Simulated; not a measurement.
# The puckered GeS bilayer (AB) under a gate, part 2 of 4

Wanted: Fermi level and gate voltage of the puckered GeS bilayer (AB) as it is charged.

Plane-wave DFT, PBE-D3(BJ), built-in PAW.

So far. Step 2 (Relaxing the slab): The lattice constant a goes from 4.470 to 4.295 Å.

## (3) Gated layer, added electrons 0, start network

The slab is cut off from its images along the normal. A charged sheet stands for each gate, the layer takes the opposite charge, and a barrier ahead of the sheet keeps electrons from leaking to it. The uncharged case sets the zero; a dense mesh is needed because few carriers fill a small part of the zone.

The cell differs from the one that the last finished run ended in (c 46.780 → 45.868 Å).

input.yaml reads:

```yaml
crystal:
  lattice:
    - [4.2950405118, 0.0, 0.0]
    - [0.0, 3.6931385888, 0.0]
    - [0.0, 0.0, 45.8677826762]
  atoms:
    - { symbol: Ge, position: [0.0584105819, 0.0, 0.4131440173] }
    - { symbol: S, position: [0.4382972703, 0.5, 0.4181388655] }
    - { symbol: S, position: [0.9409356004, 0.0, 0.4646178516] }
    - { symbol: Ge, position: [0.5623565474, 0.5, 0.4699331115] }
    - { symbol: Ge, position: [0.0623565474, 0.5, 0.5300668885] }
    - { symbol: S, position: [0.4409356004, 0.0, 0.5353821484] }
    - { symbol: S, position: [0.9382972703, 0.5, 0.5818611345] }
    - { symbol: Ge, position: [0.5584105819, 0.0, 0.5868559827] }
  periodic: [true, true, false]
  symmetry: { detect: true }
kpoints:
  mp_grid: { grid: [32, 40, 1] }
  band_path:
    path:
      - [0, 0, 0]
      - [0.5, 0, 0]
      - [0.5, 0.5, 0]
      - [0, 0, 0]
      - [0, 0.5, 0]
      - [0.5, 0.5, 0]
    npoints: 16
hamiltonian:
  xc: pbe
  dispersion: d3bj
scf:
  occupations: { method: fermi_dirac, width: 0.02585 }
  convergence: { dr2_threshold: 1.0e-10 }
output:
  forces: true
  eigenvalues: true
  dos: { projected: true, e_range: [-3, 3], de: 0.01 }
  write_potential: true
  write_density: true
  volumetric_format: npy
  elf: true
external_charges:
  - { charge: 0, barrier: 10, axis: 3, height: 30.418, sigma: 0.25 }
```

Launch:

```bash
> dft run input.yaml --threads 4 --pin off --max-ram 16384MiB --backend cpu --events-out ev --progress --plain --runs-dir out
```

Numbers of over 12 decimals in the logs are rounded to 6 here.

The program printed:

```text
[...]
Crystal: 8 atoms, lattice volume = 727.563 Å³
Basis set: ecut = 420 eV, 14255 PW (Γ), exchange–correlation on 60×50×640 points (8 copies of the dense FFT grid, shifted against one another)
Bands: 48, of which v1, the nominal top of the filled ones, is band 40 counted from 1 (39 counted from 0)
Symmetry: 2 space group operations
k-points: 357 of 1280 (time reversal used)
[...]
SCF iter   1: F=—  HF=-20792.321393 eV  |F-HF|=—  |Δ(HF+E_count)|=         —  Δρ=1.00e-3  dr2=2.32e-2  ethr=1.77e-3  ⟨swp⟩=12.3  Hψ=95941  notcnv=0  defer=15
[...]
SCF iter  11: F=-20792.315575 eV  HF=-20792.315575 eV  |F-HF|=3.53e-9  |Δ(HF+E_count)|=   6.05e-9  Δρ=1.18e-7  dr2=8.37e-11  ethr=1.00e-12  ⟨swp⟩=18.8  Hψ=154356  notcnv=0
[...]
SCF 1 converged in 11 iterations: F = -20792.315575 eV  dr2 = 8.37e-11
[...]
NSCF: frozen V_eff on 81 k-points
SCF converged after 11 iterations
Free energy (F): -20792.315575 eV
[...]
Internal energy: -20792.315575 eV  (E = F + TS)
E sigma→0 (E₀):  -20792.315575 eV
Fermi energy:    -4.166528 eV
[...]
--- Forces (eV/Å), atoms and charges each counted from 1 ---
  atom   1  Ge    -0.00299688    -0.00000000    -0.00083292
  atom   2  S      0.00368830     0.00000000     0.00072098
  atom   3  S      0.00320062     0.00000000     0.00100628
  atom   4  Ge    -0.00391990    -0.00000000    -0.00121038
  atom   5  Ge    -0.00352508    -0.00000000     0.00014246
  atom   6  S      0.00354373     0.00000000    -0.00035747
  atom   7  S      0.00482906     0.00000000    -0.00098343
  atom   8  Ge    -0.00481814    -0.00000000    -0.00836733
  external charge   1     0.00000000     0.00000000     0.00988296
  max |Σ_I F_I| component, the external charges' with the atoms': 1.71e-6 eV/Å
--- Band table (eV; the first three rows and the last of 357) ---
  k-point 0: bands = [... 36 lower, -6.5202, -6.4464, -5.2684, -4.8884, -3.4514, -2.2460, -2.0672, -2.0561, ... 4 higher]
  k-point 1: bands = [... 36 lower, -6.5624, -6.4096, -5.2683, -4.8917, -3.4472, -2.2389, -2.0436, -2.0291, ... 4 higher]
  k-point 2: bands = [... 36 lower, -6.5767, -6.3548, -5.2685, -4.9023, -3.4342, -2.2227, -1.9713, -1.9494, ... 4 higher]
  k-point 356: bands = [... 36 lower, -6.3431, -6.3419, -6.3160, -6.3147, -1.6104, -1.6100, -1.4629, -1.4589, ... 4 higher]
```

Wall time 3.2 min (4 threads of Intel Xeon Platinum 8559C (Emerald Rapids), shared host); peak memory 7 GiB.

This step gave:

```
gap on the k-mesh                                                                   : 1.437 eV
gap along the path                                                                  : 1.437 eV
smallest direct gap along the path                                                  : 1.437 eV
gap, the smaller of path and mesh                                                   : 1.437 eV
potential beyond the upper barrier and gate, less the barrier, from the Fermi level : 4.150 eV
```

Running mean over a fixed 2.7 Å (it still follows the layers) of the planar mean; beyond a gate it holds the 10 eV model barrier. Electron's electrostatic potential energy less the Fermi level against z:

z (Å), electron's electrostatic potential energy less the Fermi level (eV) and a bar from the least value:
```
        4        4.2 ###############
        6        4.2 ###############
        8        4.2 ###############
       10        4.2 ###############
       12        4.2 ###############
       14        4.2 ###############
       16        4.1 ###############
       18       -1.3 ######
       20       -5.4 
       22       -3.4 ###
       24       -3.5 ###
       26       -5.2 
       28       -0.6 #######
       30        7.6 ####################
       32       14.1 ##############################
       34       14.2 ##############################
       36       14.2 ##############################
       38       14.2 ##############################
       40       14.2 ##############################
       42       14.2 ##############################
```

The density of states has structure finer than the step of the table below, so its rows give means over 0.1 eV, whole bins alone (the curve runs from -3 to 2.04 eV). Peaks (eV: height): -2.94: 8.72, -2.02: 6.78, -1.75: 9.33, -1.60: 7.10, -1.38: 9.24, -1.14: 10.4, 1.93: 7.04.

Density of states against energy, zero at the Fermi level of the run, which the smearing sets inside the gap; means over each step:

energy (eV), density of states (states/eV a cell) and a bar:
```
     -2.9        7.4 ##############################
     -2.8        6.3 #########################
     -2.7        5.5 ######################
     -2.6        5.0 ####################
     -2.5        4.0 ################
     -2.4        2.5 ##########
     -2.3        2.0 ########
     -2.2        2.5 ##########
     -2.1        5.3 ######################
     -2.0        6.3 ##########################
     -1.9        5.3 ######################
     -1.8        7.1 #############################
     -1.7        7.1 #############################
     -1.6        6.3 #########################
     -1.5        5.1 ####################
     -1.4        6.7 ###########################
     -1.3        5.0 ####################
     -1.2        5.6 #######################
     -1.1        4.8 ###################
     -1.0        2.4 ##########
     -0.9        1.9 ########
     -0.8        1.5 ######
     -0.7        0.2 #
     -0.6        0.0 
     -0.5        0.0 
     -0.4        0.0 
     -0.3        0.0 
     -0.2        0.0 
     -0.1        0.0 
      0.0        0.0 
      0.1        0.0 
      0.2        0.0 
      0.3        0.0 
      0.4        0.0 
      0.5        0.0 
      0.6        0.0 
      0.7        0.2 #
      0.8        0.8 ###
      0.9        1.5 ######
      1.0        2.3 #########
      1.1        3.4 ##############
      1.2        4.6 ###################
      1.3        4.8 ###################
      1.4        4.2 #################
      1.5        4.5 ##################
      1.6        5.0 ####################
      1.7        5.4 ######################
      1.8        4.3 #################
      1.9        5.2 #####################
```

Projected DOS per atom over height of the atomic layer and energy from the Fermi level. Layers: GeS GeS GeS GeS from below.

Ten even steps from '0' (0.00 states/eV) to '9' (0.95 states/eV), each cell a mean:
```
6556
5665
4664
5665
3332
0000
0000
0000
0000
0000
0000
0000
1111
5445
7777
7777
9889
7777
4334
3443
7667
9889
```
Columns: height of the atomic layer (Å) from 19.1 to 26.8 (not evenly spaced); rows upwards: energy from the Fermi level (eV) from -2.98 to 2.02.

The electronic bands at the labelled points (eV, zero at the Fermi level of the run, which the smearing sets inside the gap):

| point | band 37 | band 38 | band 39 | band 40 | band 41 | band 42 | band 43 | band 44 |
| --- | --- | --- | --- | --- | --- | --- | --- | --- |
| Γ | -2.35 | -2.28 | -1.10 | -0.72 | 0.72 | 1.92 | 2.10 | 2.11 |
| halfway | -1.80 | -1.46 | -1.21 | -1.13 | 1.25 | 1.32 | 1.90 | 2.16 |
| X | -1.29 | -1.29 | -1.05 | -1.05 | 1.29 | 1.29 | 1.64 | 1.64 |
| halfway | -2.11 | -2.11 | -1.55 | -1.55 | 2.04 | 2.04 | 2.96 | 2.96 |
| S | -2.18 | -2.18 | -2.15 | -2.15 | 2.56 | 2.56 | 2.70 | 2.71 |
| halfway | -2.11 | -1.88 | -1.38 | -1.16 | 1.30 | 1.63 | 2.21 | 2.23 |
| Γ | -2.35 | -2.28 | -1.10 | -0.72 | 0.72 | 1.92 | 2.10 | 2.11 |
| halfway | -1.85 | -1.75 | -1.27 | -1.26 | 1.16 | 1.35 | 1.52 | 2.26 |
| Y | -2.05 | -1.78 | -1.77 | -1.61 | 1.08 | 1.11 | 1.20 | 1.25 |
| halfway | -2.20 | -2.19 | -1.87 | -1.85 | 1.64 | 1.79 | 2.27 | 2.30 |
| S | -2.18 | -2.18 | -2.15 | -2.15 | 2.56 | 2.56 | 2.70 | 2.71 |

Valence density in the ca plane at fractional y = 0.000, with atoms of Ge and S within 0.2 Å of it. It is the smooth field of the valence electrons, not physical close to the nuclei.

Ten steps, logarithmic in the rise over the least value, from '0' (0 e/Å³) to '9' (34 e/Å³), each cell a mean:
```
00000000000000000001245311221222000000000000
00000000000000000000111111222221000000000000
00000000000000000000000000122210000000000012
00000000000000000000000000011100000112211125
00000000000000000000000000000000000223321149
00000000000000000000000000000000001231232136
00000000000000000000000000000000001222222112
00000000000000000000011100000000000122221001
00000000000000000000134210011110000011110000
00000000000000000001379621122221000000000000
00000000000000000001489621232221000000000000
```
Columns run along c (16.0 Å, from fractional 0.24 to 0.59 of the cell), rows up along a (4.3 Å). Atoms in or near the plane, at fractional coordinates: Ge at (0.41, 0.06), S at (0.46, 0.94), S at (0.54, 0.44), Ge at (0.59, 0.56).

ELF in the ca plane at fractional y = 0.000, with atoms of Ge and S within 0.2 Å of it. It is the smooth field of the valence electrons, not physical close to the nuclei.

Ten even steps from '0' (0.00) to '9' (0.91), each cell a mean:
```
00000000000000147998642347960289610000000001
00000000000000014799865446875688400001100112
00000000000000001245654213688875101356532122
00000000000000000000110001356641004899975321
00000000000000000000000000012210027998898420
00000000000000000000000000000000038971388531
00000000000000000000111110000000027961388544
00000000000000000123332211123320015788886334
00000000000000002466432222478874101478863101
00000000000000025887400135899998300134421000
00000000000000147997400136984699600001100000
```
Columns run along c (16.0 Å, from fractional 0.24 to 0.59 of the cell), rows up along a (4.3 Å). Atoms in or near the plane, at fractional coordinates: Ge at (0.41, 0.06), S at (0.46, 0.94), S at (0.54, 0.44), Ge at (0.59, 0.56).

Electrostatic potential energy in the ca plane at fractional y = 0.000, with atoms of Ge and S within 0.2 Å of it. With pseudopotentials it is smooth inside the atoms' cores, unlike the true potential.

Values in eV, 6 rows by 16 columns, each cell a mean:
```
  0   0   0   0   0   0  -1 -16 -22 -17 -38 -12  -1  -1  -1  -3
  0   0   0   0   0   0   0  -2  -3  -4 -16  -3  -1  -4  -4 -18
  0   0   0   0   0   0   0  -1  -1  -1  -2  -1  -3 -31 -18 -32
  0   0   0   0   0   0  -1  -3  -4  -1  -1  -1  -6 -37 -23 -18
  0   0   0   0   0   0  -2 -17 -23  -4  -5  -1  -2 -15  -7  -3
  0   0   0   0   0   0  -2 -31 -38 -14 -34  -8  -1  -2  -1  -1
```
Columns run along c (16.0 Å, from fractional 0.24 to 0.59 of the cell; values clipped at the 3rd and 97th percentile), rows up along a (4.3 Å). Atoms in or near the plane, at fractional coordinates: Ge at (0.41, 0.06), S at (0.46, 0.94), S at (0.54, 0.44), Ge at (0.59, 0.56).

The gap, the smaller of path and mesh, is 1.437 eV.

## (4) Gated layer, added electrons 1×10¹³ per cm², start atoms

input.yaml, the sections that differ from step 3:

```yaml
total_charge: -0.015862
kpoints:
  mp_grid: { grid: [32, 40, 1] }
output:
  forces: true
  eigenvalues: true
  write_potential: true
  write_density: true
  volumetric_format: npy
external_charges:
  - { charge: 0, barrier: 10, axis: 3, height: 30.418, sigma: 0.25 }
  - { charge: 0.015862, axis: 3, height: 31.918, sigma: 0.5 }
# crystal, hamiltonian, scf: as in step 3
```

The program printed:

```text
[...]
Crystal: 8 atoms, lattice volume = 727.563 Å³
Basis set: ecut = 420 eV, 14255 PW (Γ), exchange–correlation on 60×50×640 points (8 copies of the dense FFT grid, shifted against one another)
Bands: 49, of which v1, the nominal top of the filled ones, is band 40 counted from 1 (39 counted from 0)
Symmetry: 2 space group operations
k-points: 357 of 1280 (time reversal used)
[...]
SCF iter   1: F=—  HF=-20793.275451 eV  |F-HF|=—  |Δ(HF+E_count)|=         —  Δρ=1.74e-2  dr2=3.53e0  ethr=3.10e-3  ⟨swp⟩=14.1  Hψ=101101  notcnv=0
[...]
SCF iter  13: F=-20792.365367 eV  HF=-20792.365367 eV  |F-HF|=7.57e-10  |Δ(HF+E_count)|=   1.53e-9  Δρ=1.17e-7  dr2=8.12e-11  ethr=1.00e-12  ⟨swp⟩=22.1  Hψ=153482  notcnv=0
[...]
SCF 1 converged in 13 iterations: F = -20792.365367 eV  dr2 = 8.12e-11
[...]
WARN: The output density's exchange-correlation potential varies sharply where the density is thin. Do not read a vacuum level from v_tot or v_xc, or from such a field of the output density. On a cell that repeats whose density bears no net charge and no dipole along the vacuum's axis use v_es (v_loc + v_h of the components); under efield.dipole_correction with no amplitude use v_es + v_field, which holds any externa [...]
SCF converged after 13 iterations
Free energy (F): -20792.365367 eV
[...]
Internal energy: -20792.364446 eV  (E = F + TS)
E sigma→0 (E₀):  -20792.364906 eV
Entropy (-TS):   -0.000920 eV (-0.115 meV/atom)
Fermi energy:    -3.126158 eV
[...]
--- Forces (eV/Å), atoms and charges each counted from 1 ---
  atom   1  Ge    -0.00234721    -0.00000000    -0.01953025
  atom   2  S      0.00357709     0.00000000     0.00652873
  atom   3  S      0.00239381     0.00000000     0.01500649
  atom   4  Ge    -0.00613980    -0.00000000    -0.00657883
  atom   5  Ge    -0.00401388    -0.00000000    -0.03860198
  atom   6  S      0.01472329     0.00000000     0.02758734
  atom   7  S     -0.00883031     0.00000000     0.03342096
  atom   8  Ge     0.00063734    -0.00000000    -0.02785026
  external charge   1     0.00000000     0.00000000     0.01145173
  external charge   2     0.00000000     0.00000000    -0.00143454
  max |Σ_I F_I| component, the external charges' with the atoms': 5.94e-7 eV/Å
--- Band table (eV; the first three rows and the last of 357) ---
  k-point 0: bands = [... 36 lower, -6.1848, -6.1149, -4.9392, -4.5561, -3.1323, -1.9242, -1.7529, -1.7107, ... 5 higher]
  k-point 1: bands = [... 36 lower, -6.2276, -6.0774, -4.9391, -4.5594, -3.1280, -1.9177, -1.7281, -1.6842, ... 5 higher]
  k-point 2: bands = [... 36 lower, -6.2476, -6.0224, -4.9395, -4.5700, -3.1150, -1.9025, -1.6533, -1.6059, ... 5 higher]
  k-point 356: bands = [... 36 lower, -6.0399, -6.0064, -5.9868, -5.9624, -1.2957, -1.2635, -1.1680, -1.1085, ... 5 higher]
```

Elapsed: 3.4 min, on 4 threads; peak memory 7 GiB.

This step gave:

| Item | Value |
| --- | --- |
| energy at zero smearing | -20792.3649 eV |
| potential beyond the upper barrier and gate, less the barrier, from the Fermi level | 2.737 eV |

Against the uncharged case this takes +1.41 V.

## (5) Gated layer, added electrons 3×10¹³ per cm², start atoms

input.yaml, as its differences from that of step 4:

```diff
@@ -16,3 +16,3 @@
   symmetry: { detect: true }
-total_charge: -0.015862
+total_charge: -0.047587
 kpoints:
@@ -33,2 +33,2 @@
   - { charge: 0, barrier: 10, axis: 3, height: 30.418, sigma: 0.25 }
-  - { charge: 0.015862, axis: 3, height: 31.918, sigma: 0.5 }
+  - { charge: 0.047587, axis: 3, height: 31.918, sigma: 0.5 }
```

The program printed:

```text
[...]
Crystal: 8 atoms, lattice volume = 727.563 Å³
Basis set: ecut = 420 eV, 14255 PW (Γ), exchange–correlation on 60×50×640 points (8 copies of the dense FFT grid, shifted against one another)
Bands: 49, of which v1, the nominal top of the filled ones, is band 40 counted from 1 (39 counted from 0)
Symmetry: 2 space group operations
k-points: 357 of 1280 (time reversal used)
[...]
--- Band table (eV; the first three rows and the last of 357) ---
  k-point 0: bands = [... 36 lower, -5.5105, -5.4501, -4.2947, -3.8923, -2.5085, -1.2896, -1.1398, -1.0189, ... 5 higher]
  k-point 1: bands = [... 36 lower, -5.5543, -5.4107, -4.2947, -3.8955, -2.5042, -1.2840, -1.1141, -0.9925, ... 5 higher]
  k-point 2: bands = [... 36 lower, -5.6033, -5.3552, -4.2954, -3.9058, -2.4910, -1.2705, -1.0369, -0.9147, ... 5 higher]
  k-point 356: bands = [... 36 lower, -5.4339, -5.3887, -5.2906, -5.2708, -0.6718, -0.5888, -0.5814, -0.4140, ... 5 higher]
[key lines of the parts left out:]
SCF converged after 14 iterations
Free energy (F): -20792.432970 eV
Fermi energy:    -2.447613 eV
```

It took 3.5 min on 4 threads; peak memory 7 GiB; 14 min of CPU time.

Against the uncharged case this takes +2.82 V.

## (6) Gated layer, added electrons 6×10¹³ per cm², start atoms

input.yaml, as its differences from that of step 5:

```diff
@@ -16,3 +16,3 @@
   symmetry: { detect: true }
-total_charge: -0.047587
+total_charge: -0.095173
 kpoints:
@@ -33,2 +33,2 @@
   - { charge: 0, barrier: 10, axis: 3, height: 30.418, sigma: 0.25 }
-  - { charge: 0.047587, axis: 3, height: 31.918, sigma: 0.5 }
+  - { charge: 0.095173, axis: 3, height: 31.918, sigma: 0.5 }
```

The program printed:

```text
[...]
Crystal: 8 atoms, lattice volume = 727.563 Å³
Basis set: ecut = 420 eV, 14255 PW (Γ), exchange–correlation on 60×50×640 points (8 copies of the dense FFT grid, shifted against one another)
Bands: 49, of which v1, the nominal top of the filled ones, is band 40 counted from 1 (39 counted from 0)
Symmetry: 2 space group operations
k-points: 357 of 1280 (time reversal used)
[...]
--- Band table (eV; the first three rows and the last of 357) ---
  k-point 0: bands = [... 36 lower, -4.5188, -4.4708, -3.3579, -2.9151, -1.6138, -0.3691, -0.2310, -0.0191, ... 5 higher]
  k-point 1: bands = [... 36 lower, -4.5645, -4.4286, -3.3581, -2.9182, -1.6093, -0.3647, -0.2041, 0.0074, ... 5 higher]
  k-point 2: bands = [... 36 lower, -4.6280, -4.3725, -3.3591, -2.9279, -1.5958, -0.3530, -0.1248, 0.0847, ... 5 higher]
  k-point 356: bands = [... 36 lower, -4.5331, -4.4729, -4.2859, -4.2711, 0.2462, 0.2677, 0.4073, 0.5879, ... 5 higher]
[key lines of the parts left out:]
SCF converged after 14 iterations
Free energy (F): -20792.459468 eV
Fermi energy:    -1.488768 eV
```

Wall time 3.4 min (4 threads); peak memory 7 GiB.

Against the uncharged case this takes +4.81 V.

(Part 2 of 4 ends here.)

[Logs are printed without paths, hosts, clocks, repeated set-up lines and the standing remarks that a program may print on its own settings, such as how far it seeks lower states.]

[Hosts, paths, dates, database ids (printed as entryN), source tags and the programs' standing remarks are cut or masked in the printed files.]

[Maps of the electrostatic potential energy from the program leave out the sawtooth potential of an applied field or a dipole correction, so their vacuum need not be flat; planar profiles and work functions include it.]
